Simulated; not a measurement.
## Hybrid functionals on random alloy of the polar orthorhombic (Pca2_1) HfO2 with Si on Hf sites line, x = 0.125 (96 atoms)

What does exact exchange change in random alloy of the polar orthorhombic (Pca2_1) HfO2 with Si on Hf sites line, x = 0.125 (96 atoms)?

Calculated with an electronic-structure code; Kohn-Sham DFT, PBE, PAW (set soft_2), plane waves.

Most raw output is cut from this account.

### 1. Set-up

The cell holds 96 atoms: 28 Hf, 64 O and 4 Si. Its edges and angles: a = 10.448 Å, b = 10.012 Å, c = 10.071 Å, α = 90.0°, β = 90.0°, γ = 90.0°. It derives from HfO2 (polar orthorhombic (Pca2_1) HfO2 with Si on Hf sites) and SiO2, repeated 2×2×2. Polar orthorhombic (Pca2_1) HfO2 with Si on Hf sites: 96 atoms, 4 of 32 Hf sites given to Si at random, cell and internal coordinates interpolated linearly between the end members (Vegard's rule); not relaxed, displaced by a Gaussian of 0.02 Å. Lattice constants are starting values near those of PBE.

Limits known from the start: The host structure and its lattice constant were typed by rule, without a check against the phase diagram. Sampling is at Γ alone, for a cell whose shortest periodic width is 10 Å. Spin–orbit coupling is left out, which matters for the levels of the heavy elements.

### 2. Plane-wave single point

This run is the reference for what follows, at a cutoff of 420 eV.

Contents of input.yaml:

```yaml
crystal:
  lattice:
    - [10.44778, 0.0, 0.0]
    - [0.0, 10.01162, 0.0]
    - [0.0, 0.0, 10.0711]
  atoms:
    - { symbol: Hf, position: [0.01861, 0.13128, 0.12895] }
    - { symbol: Hf, position: [0.48245, 0.36923, 0.37543] }
    - { symbol: Hf, position: [0.26884, 0.36598, 0.13063] }
    - { symbol: Hf, position: [0.23402, 0.13542, 0.37591] }
    - { symbol: O, position: [0.17938, 0.03023, 0.05525] }
    - { symbol: O, position: [0.31789, 0.46866, 0.30126] }
    - { symbol: O, position: [0.43008, 0.47016, 0.05081] }
    - { symbol: O, position: [0.07219, 0.0328, 0.304] }
    - { symbol: O, position: [0.36522, 0.23063, 0.00426] }
    - { symbol: O, position: [0.13471, 0.26746, 0.25555] }
    - { symbol: O, position: [0.11218, 0.26721, 0.00314] }
    - { symbol: O, position: [0.38488, 0.23066, 0.25447] }
    - { symbol: Hf, position: [0.01336, 0.13297, 0.6333] }
    - { symbol: Hf, position: [0.48592, 0.36712, 0.87824] }
    - { symbol: Hf, position: [0.26407, 0.37088, 0.6301] }
    - { symbol: Hf, position: [0.23328, 0.13288, 0.88417] }
    - { symbol: O, position: [0.18023, 0.03223, 0.5536] }
    - { symbol: O, position: [0.31933, 0.46672, 0.80231] }
    - { symbol: O, position: [0.4296, 0.47017, 0.55467] }
    - { symbol: O, position: [0.07178, 0.03157, 0.80476] }
    - { symbol: O, position: [0.36206, 0.2345, 0.50552] }
    - { symbol: O, position: [0.13593, 0.26898, 0.75435] }
    - { symbol: O, position: [0.11567, 0.27104, 0.50884] }
    - { symbol: O, position: [0.38383, 0.22912, 0.7535] }
    - { symbol: Hf, position: [0.01581, 0.63425, 0.13063] }
    - { symbol: Hf, position: [0.48063, 0.86689, 0.38164] }
    - { symbol: Si, position: [0.26594, 0.86902, 0.12956] }
    - { symbol: Hf, position: [0.23412, 0.63287, 0.38081] }
    - { symbol: O, position: [0.18038, 0.53124, 0.05167] }
    - { symbol: O, position: [0.32072, 0.96924, 0.30524] }
    - { symbol: O, position: [0.4323, 0.96937, 0.05225] }
    - { symbol: O, position: [0.06878, 0.53185, 0.30315] }
    - { symbol: O, position: [0.36284, 0.73209, 0.00327] }
    - { symbol: O, position: [0.13784, 0.76711, 0.25693] }
    - { symbol: O, position: [0.11427, 0.76919, 0.00233] }
    - { symbol: O, position: [0.38682, 0.73348, 0.25261] }
    - { symbol: Hf, position: [0.01499, 0.63257, 0.62727] }
    - { symbol: Hf, position: [0.4851, 0.86919, 0.87829] }
    - { symbol: Si, position: [0.26617, 0.86488, 0.62992] }
    - { symbol: Hf, position: [0.23141, 0.63474, 0.88081] }
    - { symbol: O, position: [0.17995, 0.52945, 0.55553] }
    - { symbol: O, position: [0.32377, 0.96529, 0.80545] }
    - { symbol: O, position: [0.43312, 0.96968, 0.55062] }
    - { symbol: O, position: [0.07165, 0.53064, 0.8018] }
    - { symbol: O, position: [0.36115, 0.7331, 0.50607] }
    - { symbol: O, position: [0.13531, 0.76904, 0.75223] }
    - { symbol: O, position: [0.11503, 0.76809, 0.50413] }
    - { symbol: O, position: [0.38631, 0.73374, 0.75599] }
    - { symbol: Hf, position: [0.51651, 0.13278, 0.13015] }
    - { symbol: Hf, position: [0.98568, 0.36796, 0.38136] }
    - { symbol: Hf, position: [0.76491, 0.36264, 0.13206] }
    - { symbol: Hf, position: [0.73869, 0.13338, 0.3798] }
    - { symbol: O, position: [0.67974, 0.03076, 0.05303] }
    - { symbol: O, position: [0.81785, 0.46797, 0.30102] }
    - { symbol: O, position: [0.93048, 0.46841, 0.05398] }
    - { symbol: O, position: [0.56967, 0.03297, 0.30342] }
    - { symbol: O, position: [0.86769, 0.22821, 0.00322] }
    - { symbol: O, position: [0.63823, 0.27305, 0.25401] }
    - { symbol: O, position: [0.61358, 0.26755, 0.00714] }
    - { symbol: O, position: [0.88595, 0.23336, 0.25386] }
    - { symbol: Hf, position: [0.51306, 0.13313, 0.631] }
    - { symbol: Si, position: [0.98698, 0.36728, 0.87877] }
    - { symbol: Hf, position: [0.76658, 0.36798, 0.63056] }
    - { symbol: Si, position: [0.73436, 0.13482, 0.88073] }
    - { symbol: O, position: [0.68365, 0.03322, 0.55431] }
    - { symbol: O, position: [0.81688, 0.4702, 0.80383] }
    - { symbol: O, position: [0.93155, 0.47109, 0.5522] }
    - { symbol: O, position: [0.57158, 0.02988, 0.80688] }
    - { symbol: O, position: [0.86095, 0.22848, 0.50122] }
    - { symbol: O, position: [0.6348, 0.26576, 0.75838] }
    - { symbol: O, position: [0.61287, 0.26532, 0.50671] }
    - { symbol: O, position: [0.88538, 0.22953, 0.75624] }
    - { symbol: Hf, position: [0.51669, 0.63163, 0.1328] }
    - { symbol: Hf, position: [0.98475, 0.87073, 0.381] }
    - { symbol: Hf, position: [0.76848, 0.86772, 0.12758] }
    - { symbol: Hf, position: [0.73919, 0.63141, 0.37961] }
    - { symbol: O, position: [0.67866, 0.53059, 0.05348] }
    - { symbol: O, position: [0.82039, 0.97032, 0.30656] }
    [... 12 atom lines left out ...]
    - { symbol: O, position: [0.9316, 0.97208, 0.55451] }
    - { symbol: O, position: [0.57169, 0.52925, 0.80128] }
    - { symbol: O, position: [0.86074, 0.73446, 0.504] }
    - { symbol: O, position: [0.63918, 0.76644, 0.75363] }
    - { symbol: O, position: [0.61368, 0.76984, 0.50462] }
    - { symbol: O, position: [0.8869, 0.73203, 0.75485] }
kpoints:
  mp_grid: { grid: [1, 1, 1] }
hamiltonian:
  xc: pbe
scf:
  occupations: { method: fixed }
output:
  forces: true
  stress: true
  populations: true
  dos:
    method: { smearing: { sigma: 0.08 } }
    de: 0.1
    projected: { site_lists: { Hf: [Hf], O: [O], Si: [Si] } }
  eigenvalues: true
  write_density: true
  write_potential: true
  volumetric_format: npy
```

Launch:

```sh
> dft run input.yaml --threads 4 --pin off --max-ram 8192MiB --backend cpu --events-out ev --progress --plain --runs-dir out
```

The job ended after 31 s (4 threads of AMD EPYC 7B13 (Zen 3), shared host; peak memory 2.1 GiB).

Read from the output:

- free energy: -479200.4498 eV
- free energy per atom: -4991.6714 eV/atom
- SCF cycles: 10
- pressure: 4.049 GPa
- r.m.s. force component: 0.8408 eV/Å
- longest force: 3.337 eV/Å
- Fermi energy: 14.14 eV
- gap (highest filled to lowest empty level): 2.114 eV
- spilling of the projection: 0.002844

The r.m.s. force component of 0.84 eV/Å and the pressure of 4.0 GPa set the scale for the differences below.

### 3. Functional HSE06

HSE06 mixes in a quarter of exact exchange at short range, which counters self-interaction, at a higher cost.

This step: Kohn-Sham DFT, HSE06, PAW (set soft_2), plane waves.

Changes to input.yaml since step 2:

```diff
@@ -10,3 +10,3 @@
 hamiltonian:
-  xc: pbe
+  xc: hse06
 scf:
@@ -22,4 +22 @@
   eigenvalues: true
-  write_density: true
-  write_potential: true
-  volumetric_format: npy
```

Run time: 9.4 min. Hardware: 4 threads; peak memory 5.4 GiB; 36 min of CPU time.

The program notes that the exchange threshold is loose for the stress and the SCF threshold is loose for the stress.

Forces differ from the reference by 96 meV/Å r.m.s., 11 % of their size; the pressure by -6.5 GPa and the gap by +1.5 eV. It took 9.4 min and 23 cycles; the reference's time can't be set against it, since the two runs asked for unlike analyses.

The run gave:

```yaml
free_energy: -479204.4440 eV
free_energy_per_atom: -4991.7130 eV/atom
scf_cycles: 23
pressure: -2.431 GPa
r_m_s_force_component: 0.9154 eV/Å
longest_force: 3.661 eV/Å
fermi_energy: 13.03 eV
spacing_of_highest_filled_and_lowest_empty_level: 3.587 eV
spilling_of_the_projection: 0.00318
```

Length of the force by element:

```csv
element,coordination,atoms,mean length of the force (eV/Å),spread,least,most
Hf,all,28,1.10,0.510,0.136,2.13
O,all,64,1.38,1.04,0.0561,3.66
Si,all,4,1.49,0.0708,1.41,1.59
```

Löwdin charges by element (they lack the spilled electrons, 0.037 e an atom on average):

```
element  coordination  atoms  mean charge (e)  spread   least    most
     Hf           all     28             1.57  0.0123    1.54    1.60
      O           all     64           -0.723  0.0096  -0.741  -0.703
     Si           all      4             1.49  8.0e-4    1.49    1.49
```

States in the cell by windows of 1 eV, zero at the Fermi level; the larger projections on atomic orbitals stand beside the total:

| from (eV) | to (eV) | total | O p | Hf d | O s | Hf f |
| --- | --- | --- | --- | --- | --- | --- |
| -18 | -17 | 55.9 | 0.1 | 5.2 | 46.5 | 0.6 |
| -17 | -14 | 0.0 | 0.0 | 0.0 | 0.0 | 0.0 |
| -14 | -13 | 70.0 | 0.2 | 0.0 | 0.1 | 69.7 |
| -13 | -12 | 322.0 | 0.8 | 0.2 | 0.7 | 320.2 |
| -12 | -8 | 0.0 | 0.0 | 0.0 | 0.0 | 0.0 |
| -8 | -7 | 8.0 | 4.3 | 0.6 | 0.4 | 0.0 |
| -7 | -6 | 0.4 | 0.2 | 0.1 | 0.0 | 0.0 |
| -6 | -5 | 35.2 | 24.9 | 6.6 | 0.3 | 0.1 |
| -5 | -4 | 70.1 | 51.4 | 14.2 | 0.6 | 0.1 |
| -4 | -3 | 62.0 | 49.0 | 8.2 | 1.0 | 0.2 |
| -3 | -2 | 66.7 | 56.8 | 6.3 | 0.7 | 0.2 |
| -2 | -1 | 74.0 | 65.8 | 5.4 | 0.5 | 0.2 |
| -1 | 0 | 65.7 | 61.6 | 2.3 | 0.2 | 0.2 |
| 0 | 1 | 2.0 | 1.9 | 0.0 | 0.0 | 0.0 |
| 1 | 3 | 0.0 | 0.0 | 0.0 | 0.0 | 0.0 |
| 3 | 4 | 2.0 | 0.6 | 0.3 | 0.2 | 0.0 |
| 4 | 5 | 6.0 | 2.0 | 0.9 | 0.3 | 0.0 |

The curve was stored every 0.10 eV, coarse against its broadening of 0.08 eV, so these counts are rough.

With fixed occupations the program's Fermi level is the highest filled level; weight inside the gap is the broadening of levels at its edges.

Between -26 and -18 eV lie 72 more states.

The stored curve holds about 904 of the 1128 electrons; the rest, give or take the few that broadening carries across the Fermi level, lie in deeper levels below its range.

The levels nearest the highest filled one (over half full), pooled over k-points and spins:

```
level less the highest filled one (eV)  occupation
                                -0.304           2
                                -0.219           2
                                -0.196           2
                                -0.113           2
                               -0.0907           2
                                     0           2
                                  3.59           0
                                  4.18           0
                                  4.29           0
                                  4.35           0
                                  6.12           0
                                  6.19           0
```

### 4. Functional r2SCAN (500 eV)

The meta-GGA r2SCAN uses the kinetic energy density as well as the density and its gradient. Besides, the cutoff goes from 420 to 500 eV.

This step: Kohn-Sham DFT, r2SCAN, PAW (set soft_2), plane waves.

Changes to input.yaml since step 3:

```diff
@@ -10,3 +10,3 @@
 hamiltonian:
-  xc: hse06
+  xc: r2scan
 scf:
```

Elapsed: 49 s, on 4 threads; peak memory 3.7 GiB; 3.1 min of CPU time.

Forces differ from the reference by 49 meV/Å r.m.s., 5.8 % of their size; the pressure by -6.0 GPa and the gap by +0.54 eV. It took 49 s and 10 cycles; the reference's time can't be set against it, since the two runs asked for unlike analyses.

### 5. Functional LDA

LDA has no gradient correction and tends to overbind.

This step: Kohn-Sham DFT, LDA, PAW (set soft_2), plane waves.

Changes to input.yaml since step 4:

```diff
@@ -10,3 +10,3 @@
 hamiltonian:
-  xc: r2scan
+  xc: lda
 scf:
```

Run time: 29 s. Hardware: 4 threads; peak memory 2 GiB; 1.8 min of CPU time.

Forces differ from the reference by 91 meV/Å r.m.s., 11 % of their size; the pressure by -14 GPa and the gap by -0.087 eV.

### 6. Functional PBEsol

PBEsol restores the gradient expansion of exchange for slowly varying densities and usually gives shorter bonds in solids than PBE.

This step: Kohn-Sham DFT, PBEsol, PAW (set soft_2), plane waves.

Changes to input.yaml since step 5:

```diff
@@ -10,3 +10,3 @@
 hamiltonian:
-  xc: lda
+  xc: pbesol
 scf:
```

It took 28 s on 4 threads; peak memory 2.1 GiB.

Forces differ from the reference by 48 meV/Å r.m.s., 5.7 % of their size; the pressure by -7.6 GPa and the gap by -0.028 eV.

### 7. Other settings

Changed here: hamiltonian.hubbard.double_counting = "fll", hamiltonian.hubbard.sites = [{"species": "Hf", "l": "d", "u_eff": 6.0}], scf.occupations.method = "gaussian" and scf.occupations.width = 0.005.

This step: Kohn-Sham DFT, PBE+U, PAW (set soft_2), plane waves.

input.yaml, the sections that differ from step 6:

```yaml
hamiltonian:
  xc: pbe
  hubbard: { sites: [{ species: Hf, l: d, u_eff: 6.0 }], double_counting: fll }
scf:
  occupations: { method: gaussian, width: 0.005 }
output:
  forces: true
  stress: true
  populations: true
  dos:
    method: { smearing: { sigma: 0.15 } }
    de: 0.1
    projected: { site_lists: { Hf: [Hf], O: [O], Si: [Si] } }
  eigenvalues: true
# crystal, kpoints: as in step 6
```

Run time: 40 s. Hardware: 4 threads; peak memory 2.2 GiB.

Forces differ from the reference by 168 meV/Å r.m.s., 20 % of their size; the pressure by +8.2 GPa and the gap by +0.10 eV.

### 8. The ladder side by side

Each row is set against the plane-wave reference (Kohn-Sham DFT, PBE, PAW (set soft_2), plane waves; r.m.s. force component 0.841 eV/Å). Times are for 4 threads of AMD EPYC 7B13 (Zen 3), shared host. The reference's time includes grids, which some other runs skip.

```csv
run,"Δ force, r.m.s. (meV/Å)",share of r.m.s. force (%),Δ pressure (GPa),Δ gap (eV),cycles,time,host memory (GiB)
reference,-,-,-,-,10,31 s,2.1
functional HSE06,96.3,11.5,-6.48,1.47,23,9.4 min,5.4
functional r2SCAN (500 eV),49.0,5.83,-6.02,0.537,10,49 s,3.7
functional LDA,90.9,10.8,-13.9,-0.0867,10,29 s,2.0
functional PBEsol,48.1,5.73,-7.61,-0.0282,10,28 s,2.1
"hamiltonian.hubbard.double_counting = "fll", hamiltonian.hubbard.sites = [{"species": "Hf", "l": "d", "u_eff": 6.0}], scf.occupations.method = "gaussian" and scf.occupations.width = 0.005",168,20.0,8.16,0.104,14,40 s,2.2
```

### 9. What the reference run shows

The comparisons rest on this run, so its electronic structure is set out here.

Length of the force by element:

```csv
element,coordination,atoms,mean length of the force (eV/Å),spread,least,most
Hf,all,28,1.07,0.486,0.150,2.06
O,all,64,1.27,0.922,0.111,3.34
Si,all,4,1.33,0.0721,1.23,1.43
```

Löwdin charges by element (they lack the spilled electrons, 0.033 e an atom on average):

| element | coordination | atoms | mean charge (e) | spread | least | most |
| --- | --- | --- | --- | --- | --- | --- |
| Hf | all | 28 | 1.43 | 0.0113 | 1.40 | 1.45 |
| O | all | 64 | -0.661 | 0.0083 | -0.677 | -0.643 |
| Si | all | 4 | 1.38 | 0.0014 | 1.38 | 1.39 |

States in the cell by windows of 1 eV, zero at the Fermi level; the larger projections on atomic orbitals stand beside the total:

```csv
from (eV),to (eV),total,O p,Hf d,Hf f,O s
-18,-17,36.9,0.3,3.4,0.1,27.2
-17,-16,80.7,0.2,8.8,0.5,66.2
-16,-15,7.9,0.0,0.7,0.1,6.7
-15,-11,0.0,0.0,0.0,0.0,0.0
-11,-10,370.2,1.5,0.2,368.0,0.4
-10,-9,21.8,0.1,0.0,21.6,0.0
-9,-8,0.0,0.0,0.0,0.0,0.0
-8,-7,4.8,2.4,0.3,0.1,0.2
-7,-6,3.2,1.6,0.2,0.0,0.2
-6,-5,24.7,16.9,4.9,0.1,0.2
-5,-4,67.4,47.9,14.5,0.2,0.6
-4,-3,68.8,52.5,11.0,0.3,1.1
-3,-2,71.1,59.8,7.4,0.3,0.8
-2,-1,77.4,68.1,6.3,0.4,0.5
-1,0,65.8,61.5,2.6,0.2,0.3
0,1,0.9,0.9,0.0,0.0,0.0
1,2,0.1,0.0,0.0,0.0,0.0
2,3,7.9,2.9,1.1,0.0,0.4
3,4,0.0,0.0,0.0,0.0,0.0
4,5,26.7,2.7,22.2,0.0,0.3
```

The curve was stored every 0.10 eV, coarse against its broadening of 0.08 eV, so these counts are rough.

With fixed occupations the program's Fermi level is the highest filled level; weight inside the gap is the broadening of levels at its edges.

Between -26 and -18 eV lie 3 more states.

The stored curve holds about 904 of the 1128 electrons; the rest, give or take the few that broadening carries across the Fermi level, lie in deeper levels below its range.

The levels nearest the highest filled one (over half full), pooled over k-points and spins:

```
level less the highest filled one (eV)  occupation
                                -0.298           2
                                -0.216           2
                                -0.189           2
                                -0.114           2
                               -0.0864           2
                                     0           2
                                  2.11           0
                                  2.67           0
                                  2.76           0
                                  2.82           0
                                  4.45           0
                                  4.51           0
```

(Part 1 of 2 ends here.)

[Logs are printed without paths, hosts, clocks, repeated set-up lines and the standing remarks that a program may print on its own settings, such as how far it seeks lower states.]

[Hosts, paths, dates, database ids (printed as entryN), source tags and the programs' standing remarks are cut or masked in the printed files.]
